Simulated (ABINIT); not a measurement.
Records of electronic-structure calculations.

**SrLiBr3 (Pm-3m): from the cell to the phonon bands**

Symmetry: Pm-3m, No. 221, cubic system. The conventional cell has a = 4.937 Å, b = 4.937 Å, c = 4.937 Å, α = 90.00°, β = 90.00°, γ = 90.00°. Nearest to Sr lie 12 Br at 3.49 Å. Nearest to Li lie 6 Br at 2.47 Å. Nearest to Br lie 2 Li at 2.47 Å and 4 Sr at 3.49 Å. Farther neighbours and most contacts between anions are not listed.

```
method                                                             : DFT LDA, scalar-relativistic, plane waves, PseudoDojo norm-conserving pseudopotentials
program                                                            : ABINIT 10.8.3
settings of one run                                                : cutoff 33 Ha, 4×4×4 k-mesh, nonlocal form spherical harmonics, fixed occupations, tolvrs 1.00e-10, 2×2×2 q-mesh
notes                                                              : The structure was built from a prototype and need not be the compound’s stable phase. The program’s warnings: ASR/=0 not allowed with q/=0 => ASR reset to 0 locally 
. The most unstable solved mode lies at q = (0.5, 0.5, 0.5), on the zone boundary, so the distortion that it points to doubles the cell. These are harmonic frequencies at zero temperature: anharmonic shifts and linewidths and thermal expansion are left out.
space group after relaxation                                       : Pm-3m
volume per atom                                                    : 24.1 Å³
highest optical zone-centre mode (no LO-TO term)                   : 346.6 cm⁻¹
lowest optical zone-centre mode                                    : -58.4 cm⁻¹
highest mode moved by the LO-TO term                               : 375.8 cm⁻¹
mean high-frequency dielectric constant                            : 4.20
largest Born charge in size (third of the trace)                   : 2.95 e
q mesh                                                             : 2×2×2
lowest mode on the q mesh (acoustic ones at the zone centre apart) : -84.9 cm⁻¹
imaginary modes on the q mesh                                      : yes
```

SrLiBr3 (Pm-3m) is unstable: a mode solved on the 2×2×2 mesh is imaginary, 85i cm⁻¹; its spectrum reaches 380 cm⁻¹. At the LDA level the optical modes of SrLiBr3 (Pm-3m) at the zone centre (no LO-TO term) run from 58i to 347 cm⁻¹, so the structure is a saddle point, with 3 modes beyond 10i cm⁻¹ there.

Measured cost of this study's runs, whether or not they are used above (ABINIT, LDA, SrLiBr3, 5 atoms, k-mesh 4×4×4), on shared hosts:

| run | cutoff | q-mesh | hardware | runs | wall time |
| --- | --- | --- | --- | --- | --- |
| single point | 33 Ha | – | 4 MPI ranks of Arm Neoverse V2 | 2 | 11 to 17 s each |
| relax cell and atoms | 33 Ha | – | 4 MPI ranks of Arm Neoverse V2 | 2 | 72 to 79 s each |
| relax cell and atoms | 41 Ha | – | 4 MPI ranks of Arm Neoverse V2 | 1 | 26 s |
| non-self-consistent bands | 33 Ha | – | 4 MPI ranks of Arm Neoverse V2 | 1 | 16 s |
| zone-centre linear response | 33 Ha | – | 4 MPI ranks of Arm Neoverse V2 | 1 | 3.8 min |
| zone-centre analysis | 33 Ha | – | 1 thread of Arm Neoverse V2 | 1 | 0.51 s |
| phonons by linear response | 33 Ha | 2×2×2 | 4 MPI ranks of Arm Neoverse V2 | 1 | 16 min |
| phonon dispersion | 33 Ha | 2×2×2 | 1 thread of Arm Neoverse V2 | 1 | 0.72 s |
| phonon density of states | 33 Ha | 2×2×2 | 1 thread of Arm Neoverse V2 | 1 | 1.3 s |

Each time is that of one step. Some steps read the files of earlier runs, which need not all be listed here.

[Host names and launcher messages were left out of these logs when they were recorded.]

[Logs are printed without paths, hosts, clocks, repeated set-up lines and the standing remarks that a program may print on its own settings, such as how far it seeks lower states.]

[Hosts, paths, dates, database ids (printed as entryN), source tags and the programs' standing remarks are cut or masked in the printed files.]
